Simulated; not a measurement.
## PdS2 monolayer (2H): optical mode 3 E'' against strain, fitted and tested on a withheld row

System: PdS2 monolayer (2H), 1 Pd and 2 S in the cell. From the study “PdS2 monolayer (2H): modes against biaxial strain in the plane of the sheet”.

Method: DFT PBE, scalar-relativistic, plane waves, PAW; PAW set soft_1. Settings shared by all rows: cutoff 420 eV. These are harmonic frequencies at zero temperature: anharmonic shifts, linewidths and thermal expansion are left out. The starting cell was built on a prototype and not taken from a measurement. Only the zone centre was solved, so an instability at another wavevector cannot show here.

Optical modes are counted from below at rest and tracked from member to member by their patterns, and modes that stay within 0.3 cm⁻¹ of each other stand once; labels, where given, are those at rest; imaginary frequencies occur in the series; the cell is clamped and the atoms are relaxed; all runs use 12×12×1 k points and Methfessel-Paxton smearing of 0.2 eV.

Results; the value marked ? is withheld:

| strain (%) | optical mode 3 E'' (cm⁻¹) |
| --- | --- |
| -3 | 186.78 |
| -2 | 178.35 |
| -1 | 169.30 |
| 0 | 159.77 |
| 1 | ? |
| 2 | 139.58 |
| 3 | 128.95 |
| 4 | 117.92 |
| 5 | 106.44 |

**Question.** Choose a law, fit it, and give the withheld optical mode 3 E'' (strain = 1 %).

**Law.** A mode that keeps its pattern shifts smoothly with strain, linearly at first; a cubic holds the slope and its change. In symbols, ω = c0 + c1 x + c2 x² + c3 x³, x in %, with optical mode 3 E'' in cm⁻¹.

**Fit.** Least squares on 8 rows gives c0 = 159.818, c1 = -9.6825, c2 = -0.21633 and c3 = 0.0037963.

| strain (%) | computed | fit | computed − fit |
| --- | --- | --- | --- |
| -3 | 186.78 | 186.816 | -0.036 |
| -2 | 178.35 | 178.287 | 0.063 |
| -1 | 169.30 | 169.280 | 0.020 |
| 0 | 159.77 | 159.818 | -0.048 |
| 2 | 139.58 | 139.618 | -0.038 |
| 3 | 128.95 | 128.926 | 0.024 |
| 4 | 117.92 | 117.870 | 0.050 |
| 5 | 106.44 | 106.472 | -0.032 |

At zero strain the mode shifts by -9.68 cm⁻¹, or -6.06 %, for each percent of strain.

**Prediction.** At strain = 1 % the law predicts 149.923 cm⁻¹. The computed value is 149.85 cm⁻¹, 0.073 below the prediction (under 0.1 % of it). The row lies between fitted rows, so this is an interpolation. The miss is 1.8 times the rms residual of the fit, 0.041.

Measured cost of this study's runs, whether or not they are used above (PBE, PdS2, 3 atoms, cutoff 420 eV), all on 4 threads of Arm Neoverse V1, shared host:

| run | k-mesh | runs | wall time |
| --- | --- | --- | --- |
| cell relaxation | 6×6×1 | 1 | 20 s |
| cell relaxation | 12×12×1 | 2 | 15 to 19 s each |
| DFPT phonons | 12×12×1 | 9 | 58 to 66 s each |
| relaxation of atoms | 12×12×1 | 8 | 16 to 20 s each |

[Hosts, paths, dates, database ids (printed as entryN), source tags and the programs' standing remarks are cut or masked in the printed files.]
